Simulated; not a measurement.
# Mg/GaN/Mg: the effect of an inserted layer, part 3 of 6

Aim: how does a layer inserted at one face change the conductance of Mg/GaN/Mg? Both electrodes are Mg hcp(0001); the barrier is GaN wurtzite(0001) (whole bilayers). In the first transport cell, after relaxation, the nearest pair of electrode and barrier is Mg–N at 2.45 Å, at a slant, at the lower face and Mg–Ga at 2.99 Å, at a slant, at the upper one. Added layers are forced onto the same net, whatever their own spacing. All share a net of side 3.22 Å, which strains the lower electrode by +0.9 % and the barrier by +0.0 %, against typed lattice constants near PBE's. The first steps treat the bulk electrodes alone.

PBE DFT, plane waves, PAW files (the session's first sound run).

So far. Step 3 (Relaxing the interfaces, 16 atoms): The largest force component on a free atom ends at 0.0100 eV/Å. At one or more of this run's solves the program warned of density in the dipole ramp over its bound, where dipole, forces and levels can be off.

### Step 4. Transmission over a wide range of energy, inserted clean, atomic planes in the barrier 8

This step: PBE DFT, plane waves, PAW files; ballistic transmission by layer matching between semi-infinite leads.

System of this step: Mg/GaN/Mg. The cell holds 30 atoms: 22 Mg, 4 N and 4 Ga. Its edges and angles: a = 3.220 Å, b = 3.220 Å, c = 78.140 Å, α = 90.0°, β = 90.0°, γ = 120.0°. Regions: left electrode, 11 atoms (11 Mg); barrier, 8 atoms (4 N and 4 Ga); right electrode, 11 atoms (11 Mg). Vacuum lies along c.

The relaxed core is set between ideal electrode layers (this cell holds 8 atomic planes between the electrodes; where that differs from the relaxed slab, whole periods were copied in or cut out without a new relaxation), which the solver continues as semi-infinite leads. A wide energy window on a coarse mesh (12×12) shows where the Fermi level lies against the barrier's bands; the projected density of states shows how far the metals' states reach in.

Input file input.yaml:

```yaml
crystal:
  lattice:
    - [3.22, 0.0, 0.0]
    - [-1.61, 2.7886018002, 0.0]
    - [0.0, 0.0, 78.139562572]
  atoms:
    - { symbol: Mg, position: [0.0, 0.0, 0.0895833016] }
    - { symbol: Mg, position: [0.33333333, 0.66666667, 0.122545054] }
    - { symbol: Mg, position: [0.0, 0.0, 0.1555068065] }
    - { symbol: Mg, position: [0.33333333, 0.66666667, 0.188468559] }
    - { symbol: Mg, position: [0.0, 0.0, 0.2214303114] }
    - { symbol: Mg, position: [0.33333333, 0.66666667, 0.2543920639] }
    - { symbol: Mg, position: [0.0, 0.0, 0.2873538163] }
    - { symbol: Mg, position: [0.33333333, 0.66666667, 0.3203155688] }
    - { symbol: Mg, position: [0.0, 0.0, 0.3532773213] }
    - { symbol: Mg, position: [0.33333333, 0.66666667, 0.3862390737] }
    - { symbol: Mg, position: [0.0, 0.0, 0.4183913122] }
    - { symbol: "N", position: [0.33333333, 0.66666667, 0.4387499197] }
    - { symbol: Ga, position: [0.66666667, 0.33333333, 0.4489064651] }
    - { symbol: "N", position: [0.66666667, 0.33333333, 0.4737543207] }
    - { symbol: Ga, position: [0.33333333, 0.66666667, 0.4824899557] }
    - { symbol: "N", position: [0.33333333, 0.66666667, 0.5073718352] }
    - { symbol: Ga, position: [0.66666667, 0.33333333, 0.516133048] }
    - { symbol: "N", position: [0.66666667, 0.33333333, 0.5410613665] }
    - { symbol: Ga, position: [0.33333333, 0.66666667, 0.5505300572] }
    - { symbol: Mg, position: [0.66666667, 0.33333333, 0.5805105368] }
    - { symbol: Mg, position: [0.0, 0.0, 0.6137609263] }
    - { symbol: Mg, position: [0.66666667, 0.33333333, 0.6467226787] }
    - { symbol: Mg, position: [0.0, 0.0, 0.6796844312] }
    - { symbol: Mg, position: [0.66666667, 0.33333333, 0.7126461837] }
    - { symbol: Mg, position: [0.0, 0.0, 0.7456079361] }
    - { symbol: Mg, position: [0.66666667, 0.33333333, 0.7785696886] }
    - { symbol: Mg, position: [0.0, 0.0, 0.811531441] }
    - { symbol: Mg, position: [0.66666667, 0.33333333, 0.8444931935] }
    - { symbol: Mg, position: [0.0, 0.0, 0.877454946] }
    - { symbol: Mg, position: [0.66666667, 0.33333333, 0.9104166984] }
kpoints:
  mp_grid: { grid: [12, 12, 1] }
scf:
  occupations: { method: fermi_dirac, width: 0.1 }
  max_iter: 150
hamiltonian:
  xc: pbe
output:
  transmission:
    kmesh: [12, 12]
    e_range: [-4, 2]
    de: 0.1
    leads: [[4, 6], [24, 26]]
  dos: { projected: true, e_range: [-6, 5], de: 0.05 }
  write_potential: true
  write_density: true
  volumetric_format: npy
```

Started as:

```bash
$ dft run input.yaml --threads 4 --pin off --max-ram 10240MiB --backend cpu --events-out ev --progress --plain --runs-dir out
```

Numbers of over 12 decimals in the logs are rounded to 6 here.

What it wrote:

```text
[...]
Crystal: 30 atoms, lattice volume = 701.638 Å³
Basis set: ecut = 420 eV, 13941 PW (Γ)
Bands: 176, of which v1, the nominal top of the filled ones, is band 146 counted from 1 (145 counted from 0)
Symmetry: 6 space group operations
[...]
k-points: 19 of 144 (time reversal used)
[...]
SCF iter   1: F=—  HF=-58994.265567 eV  |F-HF|=—  |Δ(HF+E_count)|=         —  Δρ=3.06e-3  dr2=2.71e1  ethr=1.77e-3  ⟨swp⟩=8.3  Hψ=13520  notcnv=0  defer=109
[...]
SCF iter  10: F=-58994.125476 eV  HF=-58994.125476 eV  |F-HF|=1.77e-8  |Δ(HF+E_count)|=  1.02e-10  Δρ=1.11e-6  dr2=2.28e-8  ethr=3.42e-11  ⟨swp⟩=14.0  Hψ=10458  notcnv=0
SCF 1 converged in 10 iterations: F = -58994.125476 eV  dr2 = 2.28e-8
[...]
transmission: 130 of 1292 steps passed
transmission: 262 of 1292 steps passed
[...]
transmission: 1292 of 1292 steps passed
WARN: The output density's exchange-correlation potential varies sharply where the density is thin. Do not read a vacuum level from v_tot or v_xc, or from such a field of the output density. On a cell that repeats whose density bears no net charge and no dipole along the vacuum's axis use v_es (v_loc + v_h of the components); under efield.dipole_correction with no amplitude use v_es + v_field, which holds any externa [...]
SCF converged after 10 iterations
Free energy (F): -58994.125476 eV
[...]
Internal energy: -58993.782040 eV  (E = F + TS)
E sigma→0 (E₀):  -58993.953758 eV
Entropy (-TS):   -0.343436 eV (-11.448 meV/atom)
Fermi energy:    5.053361 eV
[...]
--- Band table (eV; the first three rows and the last of 19) ---
  k-point 0: bands = [... 142 lower, 3.1448, 3.2980, 3.2980, 3.5005, 3.6706, 4.3394, 4.6894, 5.0244, ... 26 higher]
  k-point 1: bands = [... 142 lower, 2.9513, 3.2211, 3.2901, 3.6482, 3.8073, 4.5896, 4.8352, 5.2848, ... 26 higher]
  k-point 2: bands = [... 142 lower, 3.0144, 3.2217, 3.5884, 4.0192, 4.1465, 5.0197, 5.2100, 5.8287, ... 26 higher]
  k-point 18: bands = [... 142 lower, 4.8408, 4.9140, 4.9347, 4.9815, 5.0252, 5.0390, 5.1345, 5.1395, ... 26 higher]
--- Transmission ---
  basis      : 85 plane waves across, 68 finite elements along
  points     : 19, standing for a mesh of 12 x 12
  energies   : 61 from -4.000000 to 2.000000 eV about the Fermi level, 0.100000 eV apart; the leads are filled to 0.000000 eV, and channels, transmission and decay are at 0.000000 eV
  crystal 0  : Mg2, at the sites [4, 6], period 5.1512 Å, over 25.76 Å; its Hamiltonian steps by up to 25.6 meV: too much for a lead, lay more layers or, if its atoms are ordered, name the step of that order
    offset         : up to 0.0000 Å between an atom of the period and one for which it stands
    channels       : 8.819444e-1 a spin
    conductance    : none, the energies end too early or step too widely for 300 K: set another output.transmission.e_range or a lower de, or, where they end at an eighth of basis.ecutwfc, a higher one
    slowest decay  : 0.0173 /Å at (0.2500, 0.0000)
[...]
channels       : 8.819444e-1 a spin
[...]
slowest decay  : 0.0167 /Å at (0.2500, 0.0000)
  junction   : crystal 0 to crystal 1, 19.29 to 55.10 Å
    transmission   : 1.916849e-2 a spin
[...]
```

Wall time 3.4 min (4 threads of Arm Neoverse V1, shared host); peak memory 4.1 GiB.

In the SCF lines HF is the Harris–Foulkes energy and dr2 the Hartree energy of the density residual, in eV; the loop may stop once dr2 is under the threshold and the program's other checks hold. Hψ counts applications of the Hamiltonian.

Numbers from this step:

```
free energy                                         : -58994.1255 eV
Fermi energy                                        : 5.053 eV
level to which the leads are filled                 : 0 eV from the Fermi level
transmission at the Fermi level (a spin, zone mean) : 0.01917
channels of the lower lead                          : 0.8819
channels of the upper lead                          : 0.8819
potential step in the lower lead                    : 25.6 meV
potential step in the upper lead                    : 2.1 meV
```

One spin. Transmission, zone mean against energy, zero at the Fermi level:

```
energy (eV)  transmission, zone mean
      -4.00                    0.398
      -3.70                    0.355
      -3.40                    0.259
      -3.20                    0.280
      -3.10                    0.200
      -2.90                    0.168
      -2.60                   0.0520
      -2.30                   0.0195
      -2.00                   0.0126
      -1.70                   0.0121
      -1.40                  0.00363
      -1.10                  0.00199
      -0.90                  0.00632
      -0.60                   0.0106
      -0.30                   0.0144
       0.00                   0.0192
       0.30                   0.0239
       0.60                   0.0265
       0.90                   0.0328
       1.10                   0.0402
       1.40                   0.0609
       1.70                    0.108
       2.00                    0.132
```

One spin. The open channels, zone mean by energy, zero at the Fermi level:

```
energy (eV)  lower lead  upper lead
      -4.00       0.590       0.590
      -3.70       0.590       0.590
      -3.40       0.632       0.632
      -3.10       0.757       0.757
      -2.90       0.757       0.757
      -2.60       0.840       0.840
      -2.30       0.840       0.840
      -2.00       0.965       0.965
      -1.70        1.05        1.05
      -1.40           1           1
      -1.10        1.04        1.04
      -0.90        1.01        1.01
      -0.60       0.757       0.757
      -0.30       0.840       0.840
       0.00       0.882       0.882
       0.30       0.896       0.896
       0.60        1.23        1.23
       0.90        1.35        1.35
       1.10        1.23        1.23
       1.40        1.27        1.27
       1.70        1.34        1.34
       2.00        1.34        1.34
```

Transmission over k1 and k2. At 0.0000 eV from the Fermi level; zeros and values more than six decades under the largest are shown at that floor.

log10 of the mean of each cell; the least values stand at a floor. Values, 12 rows by 12 columns:
```
-2.2 -6.3 -3.7 -3.6 -3.6 -3.7 -6.3 -2.2 -2.7 -6.3 -6.3 -2.7
-6.3 -3.7 -2.7 -3.3 -6.3 -3.3 -2.7 -3.7 -6.3 -6.3 -3.1 -6.3
-3.2 -3.6 -3.3 -6.3 -5.0 -5.0 -6.3 -3.3 -3.6 -3.2 -6.3 -6.3
-6.3 -3.6 -6.3 -5.0 -2.1 -1.6 -2.1 -5.0 -6.3 -3.6 -6.3 -2.7
-2.2 -3.7 -3.3 -5.0 -1.6 -0.5 -0.5 -1.6 -5.0 -3.3 -3.7 -2.2
-1.9 -6.3 -2.7 -6.3 -2.1 -0.5 -0.3 -0.5 -2.1 -6.3 -2.7 -6.3
-2.2 -2.2 -3.7 -3.3 -5.0 -1.6 -0.5 -0.5 -1.6 -5.0 -3.3 -3.7
-6.3 -2.7 -6.3 -3.6 -6.3 -5.0 -2.1 -1.6 -2.1 -5.0 -6.3 -3.6
-3.2 -6.3 -6.3 -3.2 -3.6 -3.3 -6.3 -5.0 -5.0 -6.3 -3.3 -3.6
-6.3 -6.3 -3.1 -6.3 -6.3 -3.7 -2.7 -3.3 -6.3 -3.3 -2.7 -3.7
-2.2 -2.7 -6.3 -6.3 -2.7 -2.2 -6.3 -3.7 -3.6 -3.6 -3.7 -6.3
-1.9 -2.2 -6.3 -3.2 -6.3 -2.2 -1.9 -2.2 -6.3 -3.2 -6.3 -2.2
```
Columns: k1 (b1) from -0.5 to 0.417; rows upwards: k2 (b2) from -0.5 to 0.417.

Open channels of the lower lead over k1 and k2. At 0.0000 eV from the Fermi level.

Values, 12 rows by 12 columns:
```
2.00 0.00 1.00 1.00 1.00 1.00 0.00 2.00 2.00 0.00 0.00 2.00
0.00 1.00 1.00 1.00 0.00 1.00 1.00 1.00 0.00 0.00 3.00 0.00
1.00 1.00 1.00 0.00 1.00 1.00 0.00 1.00 1.00 1.00 0.00 0.00
0.00 1.00 0.00 1.00 1.00 1.00 1.00 1.00 0.00 1.00 0.00 2.00
2.00 1.00 1.00 1.00 1.00 1.00 1.00 1.00 1.00 1.00 1.00 2.00
2.00 0.00 1.00 0.00 1.00 1.00 1.00 1.00 1.00 0.00 1.00 0.00
2.00 2.00 1.00 1.00 1.00 1.00 1.00 1.00 1.00 1.00 1.00 1.00
0.00 2.00 0.00 1.00 0.00 1.00 1.00 1.00 1.00 1.00 0.00 1.00
1.00 0.00 0.00 1.00 1.00 1.00 0.00 1.00 1.00 0.00 1.00 1.00
0.00 0.00 3.00 0.00 0.00 1.00 1.00 1.00 0.00 1.00 1.00 1.00
2.00 2.00 0.00 0.00 2.00 2.00 0.00 1.00 1.00 1.00 1.00 0.00
2.00 2.00 0.00 1.00 0.00 2.00 2.00 2.00 0.00 1.00 0.00 2.00
```
Columns: k1 (b1) from -0.5 to 0.417; rows upwards: k2 (b2) from -0.5 to 0.417.

Projected DOS an atom over height of the atomic layer and energy from the Fermi level. Layers: Mg Mg Mg Mg Mg Mg Mg Mg Mg Mg Mg N Ga N Ga N Ga N Ga Mg Mg Mg Mg Mg Mg Mg Mg Mg Mg Mg; projections on atoms miss part of the total, and the computed bands can run out at the top of the range; a column is the mean of 2 neighbouring layers, the last of those left over.

Ten even steps from '_' (0.00 states/eV) to '@' (0.90 states/eV), each cell a mean:
```
____________..__....__________
____________::......__________
____________::::::..__________
__________..--==--::__________
__________::==--::::__________
..______..::==::..::__________
..__........::....::..........
....____......____....__......
............______............
............______::..........
............______::..........
::..........______::........::
::::::::....____..::::::::::::
--::::::::..____::::--::::::--
----------....::++------------
--------------++++::----------
::::::::::++****++::::----::--
::::::::::##%%@@##--::::------
::::::::::%%##****::::::::--::
::::::::::++++====::::::::::::
..::::::::++++====::::::::::..
..........--==--::............
```
Columns: height of the atomic layer (Å) from 8.29 to 69.8 (not evenly spaced); rows upwards: energy from the Fermi level (eV) from -6 to 5.

At the Fermi level the transmission is 0.019, as a zone mean for one spin on this coarse mesh. At the Fermi level the layers of this cell's barrier hold from 0.0094 to 0.23 states an eV and atom. In the worse lead the potential repeats within 25.6 meV, which the program flags as too much for a lead, so G carries that doubt.

### Step 5. Conductance on a fine mesh, inserted clean, atomic planes in the barrier 8

The conductance needs T(E) within ten thermal energies of the Fermi level, on steps under 1.5 kT, and a finer mesh (30×30), since the current can rest on few wavevectors.

Changes to input.yaml since step 4:

```diff
@@ -45,9 +45,5 @@
   transmission:
-    kmesh: [12, 12]
-    e_range: [-4, 2]
-    de: 0.1
+    kmesh: [30, 30]
+    e_range: [-0.26, 0.27]
+    de: 0.0375
     leads: [[4, 6], [24, 26]]
-  dos: { projected: true, e_range: [-6, 5], de: 0.05 }
-  write_potential: true
-  write_density: true
-  volumetric_format: npy
```

What it wrote:

```text
[...]
Crystal: 30 atoms, lattice volume = 701.638 Å³
Basis set: ecut = 420 eV, 13941 PW (Γ)
Bands: 176, of which v1, the nominal top of the filled ones, is band 146 counted from 1 (145 counted from 0)
Symmetry: 6 space group operations
[...]
k-points: 19 of 144 (time reversal used)
[...]
SCF iter   1: F=—  HF=-58994.265567 eV  |F-HF|=—  |Δ(HF+E_count)|=         —  Δρ=3.06e-3  dr2=2.71e1  ethr=1.77e-3  ⟨swp⟩=8.3  Hψ=13520  notcnv=0  defer=109
[...]
SCF iter  10: F=-58994.125476 eV  HF=-58994.125476 eV  |F-HF|=1.77e-8  |Δ(HF+E_count)|=  1.02e-10  Δρ=1.11e-6  dr2=2.28e-8  ethr=3.42e-11  ⟨swp⟩=14.0  Hψ=10458  notcnv=0
SCF 1 converged in 10 iterations: F = -58994.125476 eV  dr2 = 2.28e-8
[...]
transmission: 563 of 5551 steps passed
transmission: 1112 of 5551 steps passed
[...]
transmission: 5551 of 5551 steps passed
SCF converged after 10 iterations
Free energy (F): -58994.125476 eV
[...]
Internal energy: -58993.782040 eV  (E = F + TS)
E sigma→0 (E₀):  -58993.953758 eV
Entropy (-TS):   -0.343436 eV (-11.448 meV/atom)
Fermi energy:    5.053361 eV
[...]
--- Band table (eV; the first three rows and the last of 19) ---
  k-point 0: bands = [... 142 lower, 3.1448, 3.2980, 3.2980, 3.5005, 3.6706, 4.3394, 4.6894, 5.0244, ... 26 higher]
  k-point 1: bands = [... 142 lower, 2.9513, 3.2211, 3.2901, 3.6482, 3.8073, 4.5896, 4.8352, 5.2848, ... 26 higher]
  k-point 2: bands = [... 142 lower, 3.0144, 3.2217, 3.5884, 4.0192, 4.1465, 5.0197, 5.2100, 5.8287, ... 26 higher]
  k-point 18: bands = [... 142 lower, 4.8408, 4.9140, 4.9347, 4.9815, 5.0252, 5.0390, 5.1345, 5.1395, ... 26 higher]
--- Transmission ---
  basis      : 85 plane waves across, 61 finite elements along
  points     : 91, standing for a mesh of 30 x 30
  filling    : by the input's occupations and mesh, since the crystals that have channels conduct as metals do. If one of these is a semiconductor, that mesh has misplaced its level
[...]
filled         : 34.0 meV under the level at which it is neutral
    channels       : 9.011111e-1 a spin
    conductance    : 7.6630e14 S/m² at 300 K; may be off by some 0.0 % by where its bands' edges are placed, 8.0 % from the k-mesh, 0.8 % from the distance to neutral
    slowest decay  : 0.0124 /Å at (0.2333, 0.1000)
[...]
filled         : 31.5 meV under the level at which it is neutral
    channels       : 9.011111e-1 a spin
[...]
slowest decay  : 0.0128 /Å at (0.2333, 0.1000)
  junction   : crystal 0 to crystal 1, 19.29 to 55.10 Å
    transmission   : 1.916364e-2 a spin
    conductance    : 1.6500e13 S/m² at 300 K (1.6724e13 on every other point, 1.6502e13 on every other energy)
    error estimate : 0.0 % from the energy spacing and 0.5 % from band edges of the leads and from resonances (wavevectors taken as independent; lower de), 7.5 % from the k-mesh, 2.8 % from the steps of its leads' Hamiltonians or their offsets (lay more layers), 2.3 % from the distance to neutral
    resistance     : 5.9301e-2 Ω µm² beyond half of each lead's own
```

Elapsed: 5 min, on 4 threads; peak memory 3.4 GiB.

Numbers from this step:

```
transmission at the Fermi level (a spin, zone mean) : 0.01916
channels of the lower lead                          : 0.9011
channels of the upper lead                          : 0.9011
ballistic conductance of the lower lead             : 7.66e14 S/m²
ballistic conductance of the upper lead             : 7.67e14 S/m²
junction conductance                                : 1.65e13 S/m²
error estimates by source, in the log's order       : 0, 0.5, 7.5, 2.8, 2.3 %
resistance-area product beyond the leads            : 0.05930 Ω um²
```

One spin. Table of transmission, zone mean by energy, zero at the Fermi level:

```
energy (eV)  transmission, zone mean
     -0.260                   0.0155
     -0.223                   0.0161
     -0.185                   0.0166
     -0.147                   0.0171
     -0.110                   0.0176
     -0.072                   0.0182
     -0.035                   0.0187
      0.003                   0.0192
      0.040                   0.0196
      0.077                   0.0201
      0.115                   0.0206
      0.152                   0.0211
      0.190                   0.0216
      0.228                   0.0221
      0.265                   0.0225
```

One spin. The open channels, zone mean by energy, zero at the Fermi level:

```
energy (eV)  lower lead  upper lead
     -0.260       0.854       0.854
     -0.223       0.868       0.868
     -0.185       0.888       0.888
     -0.147       0.848       0.821
     -0.110       0.848       0.854
     -0.072       0.828       0.828
     -0.035       0.881       0.881
      0.003       0.901       0.901
      0.040       0.888       0.888
      0.077       0.901       0.888
      0.115       0.914       0.941
      0.152       0.968       0.968
      0.190        1.02        1.02
      0.228       0.983       0.983
      0.265       0.943       0.943
```

Transmission over k1 and k2. At 0.0025 eV from the Fermi level; zeros and values more than six decades under the largest are shown at that floor.

log10 of the mean of each cell; the least values stand at a floor. Values, 12 rows by 16 columns:
```
-2.1 -2.3 -3.4 -3.6 -3.8 -3.7 -3.5 -2.5 -2.1 -2.2 -2.5 -3.5 -3.1 -3.5 -2.8 -2.2
-3.0 -3.7 -3.0 -2.9 -3.2 -3.3 -3.2 -2.9 -3.1 -3.0 -3.1 -4.2 -4.1 -3.4 -4.0 -3.3
-3.4 -3.6 -2.9 -3.4 -4.6 -4.2 -4.0 -4.4 -3.3 -3.0 -3.4 -3.4 -3.1 -3.5 -3.8 -3.0
-3.5 -3.6 -3.2 -4.7 -3.5 -2.4 -2.0 -2.0 -2.6 -3.9 -3.6 -3.3 -3.5 -3.7 -3.4 -3.4
-2.6 -3.5 -3.1 -4.2 -3.0 -1.7 -0.9 -0.6 -0.9 -1.6 -2.8 -3.9 -3.1 -3.4 -2.6 -2.3
-2.0 -2.6 -2.9 -3.3 -3.3 -1.8 -0.7 -0.3 -0.3 -0.6 -1.5 -3.0 -3.4 -2.9 -2.9 -2.0
-2.1 -2.2 -3.2 -2.9 -3.7 -2.8 -1.5 -0.6 -0.3 -0.4 -1.1 -2.2 -4.1 -3.1 -3.1 -2.5
-2.8 -2.5 -3.3 -3.5 -3.3 -3.8 -3.0 -1.8 -1.1 -1.0 -1.4 -2.3 -3.9 -3.9 -3.1 -3.7
-3.2 -3.8 -6.3 -3.2 -3.5 -3.3 -3.4 -3.8 -3.2 -2.7 -2.8 -3.4 -4.3 -3.6 -3.2 -4.1
-3.3 -3.4 -3.4 -3.3 -3.3 -3.7 -3.3 -2.9 -3.0 -3.5 -4.9 -4.8 -3.3 -2.8 -3.1 -3.7
-2.5 -2.9 -4.0 -3.5 -4.3 -3.1 -2.6 -2.6 -2.9 -3.1 -3.2 -3.2 -3.1 -3.1 -3.6 -2.5
-2.0 -2.3 -3.3 -3.1 -3.2 -3.2 -2.4 -2.0 -2.0 -2.4 -3.4 -3.5 -3.5 -3.6 -2.6 -2.0
```
Columns: k1 (b1) from -0.5 to 0.467; rows upwards: k2 (b2) from -0.5 to 0.467.

G = 1.6e13 S/m² (1/G = 0.0606 Ω µm²). The largest error estimate is 7.5 %, from the mesh across the current. In the worse lead the potential repeats within 25.6 meV, which the program flags as too much for a lead, so G carries that doubt. By hand, Landauer's formula with T at one energy: G = (e²/h) ΣT / A = 3.874e-5 S × 0.0383 / 8.979 Å² = 1.7e13 S/m², with T summed over both spins. The printed value averages T over the Fermi window and is 1.00 times this.

(Continued in part 4 of 6.)

[Logs are printed without paths, hosts, clocks, repeated set-up lines and the standing remarks that a program may print on its own settings, such as how far it seeks lower states.]

[Hosts, paths, dates, database ids (printed as entryN), source tags and the programs' standing remarks are cut or masked in the printed files.]
